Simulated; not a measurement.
**Molecular dynamics of generalised stacking fault on (110) of a KCl-RbCl solid solution (80 atoms)**

How do the atoms of generalised stacking fault on (110) of a KCl-RbCl solid solution (80 atoms) move, and what local order do they keep?

Calculated with an electronic-structure code; Kohn-Sham DFT, revPBE, PAW (set soft_2), plane waves.

Report form: the programs' logs are mostly left out.

**1. The structure**

The cell holds 80 atoms: 13 Rb, 40 Cl and 27 K. Its edges and angles: a = 7.339 Å, b = 10.379 Å, c = 26.163 Å, α = 90.0°, β = 84.6°, γ = 90.0°. It derives from KCl and RbCl. CsCl-type KCl lattice (a = 3.6697 Å, the value set for the mixture), cell with z along [110], 2 x 2 x 5 periods; the third cell vector is tilted by 0.667 of [001] and lengthened by 0.1 Å, so the cell holds one fault; displaced by a Gaussian of 0.01 Å; 13 of 40 K sites given to Rb at random (lattice constant by Vegard's rule between KCl and RbCl).

Limits known from the start: The host structure and its lattice constant were typed by rule, without a check against the phase diagram.

**2. Dynamics started at 900 K**

A Langevin thermostat couples each atom to a heat bath, at the price of damped dynamics. The time step is 2.0 fs.

The input, input.yaml:

```yaml
crystal:
  lattice:
    - [7.3394, 0.0, 0.0]
    - [0.0, 10.37948, 0.0]
    - [2.44644, 0.0, 26.0487]
  atoms:
    - { symbol: Rb, position: [0.66727, 0.00092, 0.99566] }
    - { symbol: Cl, position: [0.2163, 0.00062, 0.09925] }
    - { symbol: K, position: [0.16859, 0.99894, 0.99608] }
    - { symbol: Cl, position: [0.71814, 0.9991, 0.09992] }
    - { symbol: K, position: [0.66572, 0.49869, 0.99572] }
    - { symbol: Cl, position: [0.2184, 0.49817, 0.09923] }
    - { symbol: K, position: [0.16557, 0.49943, 0.99551] }
    - { symbol: Cl, position: [0.71987, 0.49891, 0.09929] }
[... 68 atom lines left out ...]
    - { symbol: K, position: [0.70239, 0.74971, 0.89558] }
    - { symbol: Cl, position: [0.9171, 0.74949, 0.99572] }
    - { symbol: Rb, position: [0.20284, 0.75033, 0.89632] }
    - { symbol: Cl, position: [0.42039, 0.75161, 0.99571] }
kpoints:
  mp_grid: { grid: [1, 1, 1] }
hamiltonian:
  xc: revpbe
scf:
  occupations: { method: fermi_dirac, width: 0.05 }
output:
  forces: true
  stress: true
md:
  timestep: 2.0
  n_steps: 48
  ensemble: nvt_langevin
  temperature: 900
  initial_velocities: maxwell_boltzmann
  seed: 8230
```

Launch:

```bash
> dft run input.yaml --threads 8 --pin off --max-ram 15872MiB --backend cpu --events-out ev --progress --plain --runs-dir out
```

The job ended after 5 min (8 threads of Arm Neoverse V2, shared host; peak memory 2.6 GiB).

The program notes that the SCF threshold is loose for the stress and it switched symmetry off.

Rows from the run:

```tsv
time (fs)	T (K)	potential (meV/atom)
0.0	889	0.0
6.0	844	0.7
12.0	777	4.8
20.0	735	14.0
26.0	629	23.6
32.0	574	34.2
38.0	544	45.0
44.0	527	54.8
52.0	496	65.5
58.0	506	70.3
64.0	524	72.5
70.0	536	72.5
76.0	561	72.9
84.0	573	73.7
90.0	615	74.2
96.0	656	75.1
```

Mean square displacement from the first frame to the last: Rb 0.087 Å², Cl 0.12 Å², K 0.12 Å².

The mean square displacement by time lag:

```tsv
time lag (fs)	Cl (Å²)	K (Å²)	Rb (Å²)
2.0	1.6e-4	1.6e-4	8.2e-5
4.0	6.1e-4	6.4e-4	3.2e-4
6.0	0.00136	0.00141	7.2e-4
8.0	0.00237	0.00246	0.00127
10.0	0.00364	0.00377	0.00197
12.0	0.00515	0.00532	0.00280
14.0	0.00689	0.00710	0.00377
16.0	0.00884	0.00909	0.00486
18.0	0.0110	0.0113	0.00608
20.0	0.0133	0.0136	0.00740
22.0	0.0157	0.0161	0.00883
24.0	0.0183	0.0187	0.0104
26.0	0.0210	0.0214	0.0120
28.0	0.0239	0.0242	0.0137
30.0	0.0268	0.0271	0.0154
32.0	0.0298	0.0300	0.0172
34.0	0.0328	0.0330	0.0191
36.0	0.0359	0.0360	0.0211
38.0	0.0390	0.0390	0.0230
40.0	0.0422	0.0419	0.0250
42.0	0.0453	0.0449	0.0271
44.0	0.0484	0.0479	0.0291
46.0	0.0515	0.0509	0.0312
48.0	0.0546	0.0538	0.0333
```

Over the second half of 96 fs the temperature averages 550 K, rising from about 512 to 616 K (means over the first and last quarter of that half). From first frame to last Cl has the largest mean square displacement, 0.12 Å² at the end; the farthest move is 0.65 Å. The mean temperature of 550 K lies well off the 900 K of the input, so the thermostat hasn't yet brought the run to equilibrium. The count of bonds goes from 312 in the first frame to 311 in the last, by one set of cutoffs: 1 pairs passed out of them and 0 came within. The run spans 0.10 ps, too short for its means to be equilibrium values.

**3. Structure statistics late in the run**

The g(r) is a mean over the second half; what follows it is taken at the last frame.

Density 3.00 g/cm³, 24.80 Å³ an atom.

Mean of 14 frames. g(r), total and by pair (bins of 0.2 Å):

```tsv
r (Å)	total	Cl-Cl	Cl-K	Cl-Rb	K-K	K-Rb	Rb-Rb
2.60	0.06	0.00	0.19	0.00	0.00	0.00	0.00
2.80	0.71	0.00	1.91	0.41	0.00	0.00	0.00
3.00	2.61	0.00	5.76	4.06	0.00	0.03	0.00
3.20	2.76	0.35	4.48	6.43	0.33	0.46	0.90
3.40	2.20	1.62	2.54	3.26	1.50	2.01	0.56
3.60	1.88	3.07	0.69	0.77	3.12	3.15	1.95
3.80	1.27	2.54	0.04	0.08	2.20	2.48	3.37
4.00	0.42	0.74	0.08	0.03	0.90	0.84	0.42
4.20	0.18	0.31	0.07	0.06	0.33	0.07	0.90
4.40	0.12	0.22	0.02	0.08	0.32	0.10	0.00
4.60	0.20	0.43	0.02	0.00	0.28	0.50	0.00
4.80	0.53	1.11	0.07	0.02	0.88	1.02	0.60
5.00	1.07	1.96	0.03	0.04	2.23	2.27	2.07
5.20	1.26	2.46	0.06	0.00	2.49	2.74	1.83
5.40	0.93	1.67	0.16	0.14	1.43	1.81	2.79
5.60	0.69	0.70	0.68	0.86	0.71	0.43	0.67
5.80	1.40	0.39	2.45	2.35	0.50	0.35	0.20
6.00	2.10	0.62	3.62	3.75	0.47	0.57	0.00
6.20	2.16	1.08	3.20	3.21	0.94	1.59	0.28
6.40	1.42	1.13	1.61	1.67	1.08	1.60	0.70
6.60	0.59	0.71	0.47	0.44	0.55	0.99	0.39
6.80	0.20	0.30	0.18	0.15	0.17	0.20	0.00
7.00	0.21	0.23	0.17	0.15	0.37	0.24	0.27
7.20	0.32	0.45	0.23	0.12	0.47	0.41	0.49
7.40	0.81	1.31	0.37	0.29	1.52	0.58	2.93
7.60	0.68	0.45	0.89	0.90	0.54	0.46	0.37
7.80	1.20	0.81	1.57	1.66	0.92	0.64	0.94
```

Bonds by pair of elements; cutoffs follow the first minimum of g(r), held within bounds set by covalent radii, and pairs that aren't listed don't count as bonded:

```tsv
pair A-B	cutoff (Å)	bonds	mean length (Å)	spread (Å)	shortest (Å)	B about A	A about B
Cl-K	3.88	209	3.16	0.218	2.66	5.22	7.74
Cl-Rb	3.98	102	3.23	0.188	2.83	2.55	7.85
```

How many atoms have how many bonded neighbours:

```tsv
element	mean	7	8
Cl	7.78	9	31
K	7.74	7	20
Rb	7.85	2	11
```

Bond angles (no mean is given where the spread exceeds 20°):

```tsv
angle	count	mean (°)	spread (°)
Cl-K-Cl	707	-	-
K-Cl-Rb	500	-	-
K-Cl-K	458	-	-
Cl-Rb-Cl	350	-	-
Rb-Cl-Rb	99	-	-
```

Bond length by coordination (bonds to H left out):

```tsv
element	coordination	atoms	mean bond length (Å)
Cl	7	9	3.17
Cl	8	31	3.18
K	7	7	3.13
K	8	20	3.16
Rb	7	2	3.23
Rb	8	11	3.23
```

First main peaks of g(r), for some of the pairs, lie near 3.67 Å (Cl-Cl), 3.03 Å (Cl-K), 3.21 Å (Cl-Rb), 3.63 Å (K-K) and 3.57 Å (K-Rb). By these cutoffs 78 % of Cl atoms have 8, 74 % of K atoms have 8 and 85 % of Rb atoms have 8 bonded neighbours.

**4. Single point at the last frame**

The last frame is solved once more, with the analyses that the dynamics left out.

The input, input.yaml:

```yaml
crystal:
  lattice:
    - [7.3394, 0.0, 0.0]
    - [0.0, 10.37948, 0.0]
    - [2.44644, 0.0, 26.0487]
  atoms:
    - { symbol: Rb, position: [0.67296, 0.02146, 0.98152] }
    - { symbol: Cl, position: [0.24643, 0.99619, 0.10401] }
    - { symbol: K, position: [0.15022, 0.99852, 0.99156] }
    - { symbol: Cl, position: [0.73998, 0.97715, 0.10929] }
    [... 70 atom lines left out ...]
    - { symbol: K, position: [0.20172, 0.25904, 0.89468] }
    - { symbol: Cl, position: [0.43767, 0.26261, 0.98546] }
    - { symbol: K, position: [0.71916, 0.7247, 0.90514] }
    - { symbol: Cl, position: [0.92501, 0.73957, 0.9923] }
    - { symbol: Rb, position: [0.20957, 0.74178, 0.89176] }
    - { symbol: Cl, position: [0.42238, 0.77622, 0.99814] }
kpoints:
  mp_grid: { grid: [2, 1, 1] }
hamiltonian:
  xc: revpbe
scf:
  occupations: { method: fermi_dirac, width: 0.05 }
output:
  forces: true
  stress: true
  populations: intrinsic
  dos:
    method: { smearing: { sigma: 0.1 } }
    de: 0.1
    projected: { site_lists: { Cl: [Cl], K: [K], Rb: [Rb] } }
  eigenvalues: true
  write_density: true
  write_potential: true
  volumetric_format: npy
  elf: true
```

Run time: 39 s. Hardware: 8 threads; peak memory 6.8 GiB; 5 min of CPU time.

Numbers from this run:

| Item | Value |
| --- | --- |
| free energy | -127562.3186 eV |
| free energy per atom | -1594.5290 eV/atom |
| SCF cycles | 7 |
| pressure | 8.461 GPa |
| r.m.s. force component | 0.4429 eV/Å |
| longest force | 1.415 eV/Å |
| Fermi energy | 6.791 eV |
| gap (highest filled to lowest empty level) | 5.366 eV |

Neighbours are counted within 3.88 Å (Cl-K), 3.98 Å (Cl-Rb), the cutoffs taken from the dynamics.

Length of the force by element and coordination:

```tsv
element	coordination	atoms	mean length of the force (eV/Å)	spread	least	most
Cl	all	40	0.718	0.294	0.222	1.34
Cl	7	9	0.638	0.244	0.343	1.03
Cl	8	31	0.741	0.304	0.222	1.34
K	all	27	0.653	0.283	0.289	1.42
K	7	7	0.582	0.140	0.335	0.740
K	8	20	0.677	0.314	0.289	1.42
Rb	all	13	0.790	0.306	0.281	1.18
Rb	7	2	0.811	0.372	0.439	1.18
Rb	8	11	0.786	0.292	0.281	1.16
```

Intrinsic-atomic-orbital charges by element and coordination:

```tsv
element	coordination	atoms	mean charge (e)	spread	least	most
Cl	all	40	-0.784	0.0033	-0.790	-0.778
Cl	7	9	-0.783	0.0035	-0.788	-0.778
Cl	8	31	-0.784	0.0031	-0.790	-0.778
K	all	27	0.771	0.0058	0.761	0.786
K	7	7	0.776	0.0062	0.767	0.786
K	8	20	0.769	0.0046	0.761	0.778
Rb	all	13	0.811	0.0062	0.795	0.819
Rb	7	2	0.814	0.001	0.813	0.815
Rb	8	11	0.810	0.0066	0.795	0.819
```

States in the cell by windows of 1 eV, zero at the Fermi level; the larger projections on atomic orbitals stand beside the total:

```tsv
from (eV)	to (eV)	total	Cl p	K s
-10	-6	0.0	0.0	0.0
-6	-5	6.8	6.0	0.4
-5	-4	106.7	100.5	2.0
-4	-3	111.4	107.8	0.6
-3	-2	15.1	14.8	0.0
-2	2	0.0	0.0	0.0
2	3	1.3	0.0	0.6
3	4	22.7	0.5	5.0
4	5	72.9	1.5	11.0
```

Between -26 and -10 eV lie 320 more states.

The stored curve holds about 560 of the 640 electrons; the rest, give or take the few that broadening carries across the Fermi level, lie in deeper levels below its range.

The levels nearest the highest filled one (over half full), pooled over k-points and spins:

```tsv
level less the highest filled one (eV)	occupation
-0.129	2
-0.0907	2
-0.0895	2
-0.0648	2
-0.0377	2
0	2
5.37	0
5.76	0
6.00	0
6.02	0
6.08	0
6.13	0
```

Electrostatic potential energy in the ca plane at fractional y = 0.252, with atoms of Cl and Rb and K within 0.2 Å of it. With pseudopotentials it is smooth inside the atoms' cores, unlike the true potential.

Ten even steps from '0' (-48 eV) to '9' (10 eV), each cell a mean:
```
99999985336899877899988899997447999999999961
99999973114899999998754689999989999888899972
99999973113799999998400168999999998633689996
99999986335899999997200048999999997200168999
75479998778999999998400048999999996100058999
41037999999999999999742378999999997300068999
30016999999999866899987889999878998742589999
62137999999999521489999999998423799888899999
97679999999998400279999999996200489999999998
99999999888999511379999999997200489999999996
99999998645799865689988899999633699999999996
99999997311489999999865579999988999998889998
99999997311379999999631258999999999986568999
98999998522589999998620147999999999863136899
53589999866899999999741258999999999862125899
10169999999999989999875578999999999974236899
10049999999998545899998899997678999987668999
31269999999997201599999999983125999999889999
86789999999997200489999999972003899999999997
99999998788998422699999999983003899999999973
```
Columns run along c (16.0 Å, from fractional 0.19 to 0.80 of the cell; values clipped at the 3rd and 97th percentile), rows up along a (7.3 Å). Atoms in or near the plane, at fractional coordinates: Cl at (0.20, 0.17), Cl at (0.21, 0.67), K at (0.30, 0.89), K at (0.32, 0.37), Cl at (0.40, 0.56), Rb at (0.49, 0.80), Cl at (0.59, 0.05), K at (0.50, 0.31), Cl at (0.61, 0.54), Rb at (0.70, 0.76).

ELF in the ca plane at fractional y = 0.252, with atoms of Cl and Rb and K within 0.2 Å of it. It is the smooth field of the valence electrons, not physical close to the nuclei.

Ten even steps from '0' (0.01) to '9' (0.87), each cell a mean:
```
99983147740169999961012101799459961000027995
78731499994027999720478730599779950021016998
22202897898202455203899982279999821587402799
00003993389500000006985895037898414999930378
33201896699400111006961598102343117988971023
88841499998203677414985798100000017988981000
99994148984017999941699995002343104999960021
98898301320049999983158861037898611588611577
95699600000169975896102210169999961022115999
97899500000169976998200000389989984000048999
99997114641038999997200000279978995000169975
78873169995005899984014651059999983000059975
13420399998301356641059997127999941132027999
00000599799400000000289999502688413899503899
44310399998302321000289999710122017999930255
99861059995027887520169999600000039978960000
99995014541169999851037997202331028989950133
87998300000389989983002441037886204999831588
75898300000599648984000000389999610477303899
99997100000489868983000001799889950011016997
```
Columns run along c (16.0 Å, from fractional 0.39 to 1.00 of the cell), rows up along a (7.3 Å). Atoms in or near the plane, at fractional coordinates: Cl at (0.40, 0.56), Rb at (0.49, 0.80), Cl at (0.59, 0.05), K at (0.50, 0.31), Cl at (0.61, 0.54), Rb at (0.70, 0.76), Cl at (0.80, 0.95), K at (0.90, 0.73), Cl at (0.99, 0.97), K at (0.89, 0.20), Cl at (0.99, 0.44).

Mean intrinsic-atomic-orbital charges: Cl -0.78, K +0.77, Rb +0.81 e.

A closer look about Rb29, picked at random: 13 atoms, nearest first, numbered in the order of the input, with positions taken from that point.

```tsv
atom	x	y	z	distance (Å)	bonds	intrinsic-atomic-orbital charge (e)	Fx	Fy	Fz (eV/Å)
Rb29	0.00	0.00	0.00	0.00	8	0.81	-1.04	-0.17	0.13
Cl26	1.39	2.55	-0.01	2.91	8	-0.78	0.27	0.46	0.27
Cl34	1.58	-2.59	-0.25	3.04	8	-0.79	-0.20	-0.12	0.74
Cl14	1.29	-0.11	-2.84	3.12	8	-0.79	0.97	0.19	0.87
Cl16	-2.15	0.35	-2.26	3.14	8	-0.79	-0.06	-0.80	-0.33
Cl30	1.47	0.22	2.89	3.25	8	-0.78	0.21	-0.23	-0.50
Rb31	3.25	-0.19	0.24	3.27	8	0.81	0.23	0.97	-0.60
Cl32	-2.16	0.09	2.50	3.31	8	-0.79	0.46	0.40	0.32
Cl36	-2.23	-2.53	-0.11	3.38	8	-0.79	0.99	0.10	0.54
Cl28	-2.41	2.59	0.17	3.54	8	-0.79	0.64	0.42	0.29
K49	-0.10	-2.50	2.50	3.54	8	0.77	-0.04	0.51	-0.07
K25	-0.24	2.57	-2.47	3.58	8	0.77	-0.02	0.16	-0.26
K33	-0.30	-2.65	-2.52	3.67	8	0.77	-0.13	0.16	-0.20
```

The column of bonds counts only the pairs Cl-K within 3.88 Å, Cl-Rb within 3.98 Å; other neighbours, such as metal atoms beside each other in a compound, aren't counted, and periodic images can show an atom twice.

**5. A changed input**

A doubtful change is made on purpose, to see how the program answers.

input.yaml, the sections that differ from step 4:

```yaml
scf:
  occupations: { method: fermi_dirac, width: 0.05 }
  max_iter: many
output:
  forces: true
# crystal, kpoints, hamiltonian: as in step 4
```

The job ended after 0.01 s (8 threads; peak memory 0.15 GiB).

The program refused the input before any cycle.

The program's message: “Error: YAML parse error: error: line 93 column 13: invalid u64”

The fault in the input: a value that the key doesn't take.

**6. Outcome**

| Item | Value |
| --- | --- |
| mean temperature, second half | 550.4 K |
| temperature swing, second half | 45.03 K |
| mean pressure, second half | 9.189 GPa |
| free energy per atom | -1594.5290 eV/atom |
| density | 3 g/cm³ |
| pressure | 8.461 GPa |
| r.m.s. force component | 0.4429 eV/Å |
| gap (highest filled to lowest empty level) | 5.366 eV |
| wall time of the 2 DFT runs | 5.7 min |

Over the second half of 96 fs the temperature averages 550 K, rising from about 512 to 616 K (means over the first and last quarter of that half). The mean temperature of 550 K lies well off the 900 K of the input, so the thermostat hasn't yet brought the run to equilibrium. The count of bonds goes from 312 in the first frame to 311 in the last, by one set of cutoffs: 1 pairs passed out of them and 0 came within. The run spans 0.10 ps, too short for its means to be equilibrium values. With the cutoffs above, 78 % of Cl atoms have 8, 74 % of K atoms have 8 and 85 % of Rb atoms have 8 bonded neighbours. Filled and empty levels are parted by 5.37 eV on the run's k-points; the mesh holds the band edges only if they fold onto it, so the gap at this level can be narrower or closed, while semilocal functionals tend to narrow gaps against experiment.

What to keep in mind: The dynamics ran on a 1×1×1 mesh and the single point on 2×1×1, so their forces and energies differ by that too. The pressure of 8.5 GPa is that of one thermal frame at a volume set beforehand, without the kinetic term.

[Logs are printed without paths, hosts, clocks, repeated set-up lines and the standing remarks that a program may print on its own settings, such as how far it seeks lower states.]

[Hosts, paths, dates, database ids (printed as entryN), source tags and the programs' standing remarks are cut or masked in the printed files.]
